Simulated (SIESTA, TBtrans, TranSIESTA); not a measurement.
# Green-function transport: 4 layers of MgO(001) between W(100) leads (partly relaxed at zero bias, lead layers held), part 2 of 2

A study of how the conductance of 4 layers of MgO(001) between W(100) leads (partly relaxed at zero bias, lead layers held) changes with the level of theory. The current runs along the third cell vector; the first and last atoms are layers of the leads.

SIESTA 5.4.2, TranSIESTA 5.4.2 and TBtrans 5.4.2; PBE, numerical atomic orbitals (DZP), PseudoDojo norm-conserving files converted to PSML; periodic bulk run (the session's first sound run).

So far, conductance (G₀): step 6 (transmission at zero bias) 0.00108; step 8 (case basis SZP, periodic cell) 0.00108. Also open channels of the lead: step 6 1.35.

**10. Transmission at zero bias**

This step: LDA, numerical atomic orbitals (DZP), PseudoDojo norm-conserving files converted to PSML; Hamiltonian of the periodic cell between leads' self-energies (TBtrans 5.4.2).

The input, TBT.fdf:

```
TS.Voltage 0 eV
TBT.HS DEV.TSHS
%block TBT.k
  16 0 0 0.0
  0 16 0 0.0
  0 0 1 0.0
%endblock TBT.k
%block TBT.Contour.line
  from -0.62 eV to 0.62 eV
  delta 0.04 eV
  method mid-rule
%endblock TBT.Contour.line
TBT.T.Bulk true
TBT.DOS.Gf true
TBT.T.Eig 0
TBT.Elecs.Eta 0.0001 eV
%include DEV.fdf
```

Run with:

```console
$ OMP_NUM_THREADS=1 mpirun -n 4 tbtrans TBT.fdf > lda.tbt0.out
```

It took 54 s on 4 MPI ranks of Arm Neoverse V1, shared host; peak memory 0.21 GiB.

One spin. The transmission by energy, zero at the Fermi level:

energy (eV), transmission and a bar:
```
   -0.600     0.0010 #
   -0.560     0.0003 
   -0.520     0.0002 
   -0.480     0.0003 
   -0.440     0.0006 #
   -0.400     0.0164 ####################
   -0.360     0.0238 ##############################
   -0.320     0.0071 #########
   -0.280     0.0004 
   -0.240     0.0004 
   -0.200     0.0004 
   -0.160     0.0002 
   -0.120     0.0001 
   -0.080     0.0009 #
   -0.040     0.0002 
    0.000     0.0006 #
    0.040     0.0019 ##
    0.080     0.0069 ########
    0.120     0.0175 ######################
    0.160     0.0101 ############
    0.200     0.0086 ###########
    0.240     0.0126 ################
    0.280     0.0204 #########################
    0.320     0.0172 #####################
    0.360     0.0131 ################
    0.400     0.0121 ###############
    0.440     0.0133 ################
    0.480     0.0155 ###################
    0.520     0.0184 #######################
    0.560     0.0224 ############################
    0.600     0.0240 ##############################
```

The conductance is 0.00149 G0, 38 % over that of the case periodic cell. That is a thermal mean; T at the Fermi level itself gives 6.5e-4 G0, and T(E) is not smooth near it. The layers next to the electrodes carry up to 4.8 times the density of states of their neighbours, as a mean over the energy window, which a clean join to the bulk electrodes would not give, so these densities of states aren't the junction's own. In two junctions of this kind that were run again with their own Hamiltonian in the electrode layers, the excess vanished and the conductance moved by 4 and 5 % (one of them with a smaller broadening too); single k-points can move more. Per area that is a resistance of 0.876 Ω µm².

**11. The junction at zero bias**

This step: PBE, numerical atomic orbitals (DZP), PseudoDojo norm-conserving files converted to PSML; periodic run of the junction (SIESTA 5.4.2).

 The transverse mesh named in this case acts in the transmission step alone.

The input, DEV.fdf:

```
SystemLabel DEV
NumberOfAtoms 20
NumberOfSpecies 3
%block ChemicalSpeciesLabel
  1 74 W
  2 8 O
  3 12 Mg
%endblock ChemicalSpeciesLabel
LatticeConstant 1.0 Ang
%block LatticeVectors
  3.180000 0.000000 0.000000
  0.000000 3.180000 0.000000
  0.000000 0.000000 28.040000
%endblock LatticeVectors
AtomicCoordinatesFormat Ang
%block AtomicCoordinatesAndAtomicSpecies
  0.000000 0.000000 0.795000 1
  1.590000 1.590000 2.385000 1
  0.000000 0.000000 3.975000 1
  1.590000 1.590000 5.565000 1
  0.000000 0.000000 7.219739 1
  1.590000 1.590000 8.706772 1
  1.590000 1.590000 10.944845 2
  0.000000 0.000000 10.878028 3
  0.000000 0.000000 12.980797 2
  1.590000 1.590000 12.993755 3
  1.590000 1.590000 15.059138 2
  0.000000 0.000000 15.046403 3
  0.000000 0.000000 17.095143 2
  1.590000 1.590000 17.161970 3
  0.000000 0.000000 19.333109 1
  1.590000 1.590000 20.820336 1
  0.000000 0.000000 22.475000 1
  1.590000 1.590000 24.065000 1
  0.000000 0.000000 25.655000 1
  1.590000 1.590000 27.245000 1
%endblock AtomicCoordinatesAndAtomicSpecies
XC.Functional GGA
XC.Authors PBE
PAO.BasisSize DZP
PAO.EnergyShift 0.01 Ry
PAO.SplitNorm 0.15
Mesh.Cutoff 300 Ry
ElectronicTemperature 300 K
Spin non-polarized
MaxSCFIterations 200
SCF.MustConverge true
SCF.DM.Tolerance 0.0001
SCF.H.Tolerance 0.001 eV
SCF.Mixer.Method Pulay
SCF.Mixer.Weight 0.05
SCF.Mixer.History 10
WriteMullikenPop 1
%block kgrid.MonkhorstPack
  8 0 0 0.0
  0 8 0 0.0
  0 0 2 0.0
%endblock kgrid.MonkhorstPack
%block TS.Elecs
  Left
  Right
%endblock TS.Elecs
%block TS.Elec.Left
  HS ELEC.TSHS
  DM-init bulk
  chemical-potential Left
  semi-inf-direction -A3
  electrode-position 1
  bulk true
  Eta 0.0001 eV
  Out-of-core true
  tbt.Out-of-core false
%endblock TS.Elec.Left
%block TS.Elec.Right
  HS ELEC.TSHS
  DM-init bulk
  chemical-potential Right
  semi-inf-direction +A3
  electrode-position end -1
  bulk true
  Eta 0.0001 eV
  Out-of-core true
  tbt.Out-of-core false
%endblock TS.Elec.Right
%block TS.ChemPots
  Left
  Right
%endblock TS.ChemPots
%block TS.ChemPot.Left
  mu V/2
  contour.eq
    begin
      C-Left
      T-Left
    end
%endblock TS.ChemPot.Left
%block TS.Contour.C-Left
  part circle
  from -100.0 eV + V/2 to -10 kT + V/2
  points 40
  method g-legendre
%endblock TS.Contour.C-Left
%block TS.Contour.T-Left
  part tail
  from prev to inf
  points 10
  method g-fermi
%endblock TS.Contour.T-Left
%block TS.ChemPot.Right
  mu -V/2
  contour.eq
    begin
      C-Right
      T-Right
    end
%endblock TS.ChemPot.Right
%block TS.Contour.C-Right
  part circle
  from -100.0 eV - V/2 to -10 kT - V/2
  points 40
  method g-legendre
%endblock TS.Contour.C-Right
%block TS.Contour.T-Right
  part tail
  from prev to inf
  points 10
  method g-fermi
%endblock TS.Contour.T-Right
TS.Elecs.Neglect.Principal true
TS.Contours.Eq.Pole 2.5 eV
%block TS.Contours.nEq
  neq
%endblock TS.Contours.nEq
%block TS.Contour.nEq.neq
  part line
  from -|V|/2 - 5 kT to |V|/2 + 5 kT
  delta 0.02 eV
  method mid-rule
%endblock TS.Contour.nEq.neq
Diag.ParallelOverK true
SaveElectrostaticPotential true
DM.UseSaveDM true
SolutionMethod diagon
TS.HS.Save true
```

Run with:

```console
$ OMP_NUM_THREADS=1 mpirun -n 4 siesta DEV.fdf > dense.scf0.out
```

It took 1.7 min on 4 MPI ranks; peak memory 1.1 GiB.

Counted from each run's Fermi level, the end layer's on-site energies lie 0.087 eV from those of the bulk electrode, a step that scatters a little. The largest force on an atom between the electrode layers is 0.55 eV/Å.

**12. Transmission at zero bias**

This step: PBE, numerical atomic orbitals (DZP), PseudoDojo norm-conserving files converted to PSML; Hamiltonian of the periodic cell between leads' self-energies (TBtrans 5.4.2).

TBT.fdf, as its differences from that of step 10:

```diff
@@ -3,4 +3,4 @@
 %block TBT.k
-  16 0 0 0.0
-  0 16 0 0.0
+  32 0 0 0.0
+  0 32 0 0.0
   0 0 1 0.0
```

Run with:

```console
$ OMP_NUM_THREADS=1 mpirun -n 4 tbtrans TBT.fdf > dense.tbt0.out
```

Run time: 3.4 min. Hardware: 4 MPI ranks; peak memory 0.22 GiB.

One spin. Table of transmission by energy, zero at the Fermi level:

```tsv
energy (eV)	transmission
-0.600	5.2e-4
-0.560	4.2e-4
-0.480	9.1e-4
-0.440	0.00421
-0.360	0.0159
-0.320	0.00225
-0.240	6.2e-5
-0.200	6.6e-5
-0.160	1.0e-4
-0.080	1.0e-4
-0.040	2.3e-4
0.000	4.3e-4
0.040	0.00226
0.080	0.00546
0.160	0.0119
0.200	0.0179
0.240	0.0133
0.320	0.0227
0.360	0.0203
0.440	0.0217
0.480	0.0238
0.560	0.0238
0.600	0.0259
```

The conductance is 0.00118 G0, 9.4 % over that of the case periodic cell. That is a thermal mean; T at the Fermi level itself gives 4.3e-4 G0. The layers next to the electrodes carry up to 3.1 times the density of states of their neighbours, as a mean over the energy window, which a clean join to the bulk electrodes would not give, so these densities of states aren't the junction's own. In two junctions of this kind that were run again with their own Hamiltonian in the electrode layers, the excess vanished and the conductance moved by 4 and 5 % (one of them with a smaller broadening too); single k-points can move more. Per area that is a resistance of 1.11 Ω µm².

**13. Levels compared**

This step: transmission of one junction over levels of basis, functional and code, with cost (SIESTA post-processed).

The levels are set side by side. They share one geometry, unless a row names other leads, so they differ by the settings that each row names.

Times from shared hosts. Ladder, by row:

```tsv
level	program	T at E_F, sum over listed spins	conductance (G0)	r.m.s. of T(E) from the first row	core-minutes, all zero-bias steps
periodic cell	TBtrans	4.30e-4	0.001079	0	11.05
basis SZP, periodic cell	TBtrans	4.01e-4	0.001081	0.00306	5.12
functional LDA, periodic cell	TBtrans	6.48e-4	0.00149	0.005203	11.04
periodic cell, transverse k mesh 32×32	TBtrans	4.29e-4	0.001181	0.004593	21.36
```

1e-10 stands for smaller values and for energies where a level's lead has no channel. Transmission against energy, zero at the Fermi level:

```tsv
energy (eV)	periodic cell	basis SZP, periodic cell	functional LDA, periodic cell	periodic cell, transverse k mesh …
-0.600	6.7e-4	6.4e-5	0.00105	5.2e-4
-0.560	3.4e-4	0.00189	3.4e-4	4.2e-4
-0.520	1.7e-4	1.1e-4	2.5e-4	0.00212
-0.440	1.5e-4	9.8e-5	5.5e-4	0.00421
-0.400	0.00265	5.6e-5	0.0164	0.00437
-0.360	0.00271	1.6e-4	0.0238	0.0159
-0.320	2.9e-4	0.00507	0.00708	0.00225
-0.280	5.8e-5	0.00235	4.5e-4	7.3e-5
-0.200	3.0e-5	1.6e-4	3.6e-4	6.6e-5
-0.160	2.9e-5	9.9e-5	2.4e-4	1.0e-4
-0.120	7.0e-5	8.1e-5	1.5e-4	8.0e-5
-0.080	7.3e-5	9.1e-5	9.4e-4	1.0e-4
-0.040	1.6e-4	1.6e-4	2.4e-4	2.3e-4
0.000	4.3e-4	4.0e-4	6.5e-4	4.3e-4
0.040	0.00218	0.00126	0.00188	0.00226
0.080	0.00316	0.00622	0.00685	0.00546
0.120	0.0113	0.0144	0.0175	0.00604
0.160	0.0160	0.00632	0.0101	0.0119
0.200	0.00951	0.00592	0.00861	0.0179
0.280	0.0154	0.0197	0.0204	0.0164
0.320	0.0208	0.0142	0.0172	0.0227
0.360	0.0159	0.0105	0.0131	0.0203
0.400	0.0129	0.00970	0.0121	0.0202
0.440	0.0127	0.0107	0.0133	0.0217
0.520	0.0163	0.0164	0.0184	0.0231
0.560	0.0196	0.0198	0.0224	0.0238
0.600	0.0240	0.0243	0.0240	0.0259
```

**14. Outcome**

* conductance, periodic cell: 0.00108 G₀
* conductance, basis SZP, periodic cell: 0.00108 G₀
* conductance, functional LDA, periodic cell: 0.00149 G₀
* conductance, periodic cell, transverse k mesh 32×32: 0.00118 G₀

What this shows: The conductance is 0.00108 G0 by periodic cell and spans 0.00108 (periodic cell) to 0.00149 G0 (functional LDA, periodic cell) over the 4 levels of the ladder counted here; side tests aren't counted. So the choice matters moderately. In the case periodic cell the junction passes 0.081 % of what the lead's channels allow, which is tunnelling. A band edge or a sharp feature lies within a few thermal energies of the Fermi level, so the conductance differs from T(E_F), and it and the thermopower move with small shifts of the levels. Among rungs that give a conductance the cost spans 5.1 to 21 core-minutes on shared hosts, where costs within about 30 % count as alike and the number of cycles enters too; among the ladder's rungs the cheapest within 10 % of the conductance by periodic cell is basis SZP, periodic cell, a match at the Fermi level that need not hold over the whole curve. The relaxation did not reach its force limit, so the geometry of all these runs is only partly relaxed. In the case functional LDA, periodic cell T(E) doesn't run one way near the Fermi level; it lies from 2.4e-4 to 0.0069 within 0.08 eV. T(E) is not on one transverse mesh throughout (16×16 and 32×32), so differences between cases hold the meshes' errors too. The join to the bulk electrodes is poor in 2 of the transmission runs shown, as the density of states beside them shows, so differences of a few per cent between cases aren't significant. The barrier is strained to the lead's lattice, with one termination and registry; semilocal functionals give it too small a gap. Spin-orbit coupling is left out. Of the session's 16 records, 4 are not shown: repeated electrode runs and relaxations, cycles of the same form as earlier ones, some side tests of settings, or summaries that rest on unsound runs.

[Logs are printed without paths, hosts, clocks, repeated set-up lines and the standing remarks that a program may print on its own settings, such as how far it seeks lower states.]

[Hosts, paths, dates, database ids (printed as entryN), source tags and the programs' standing remarks are cut or masked in the printed files.]
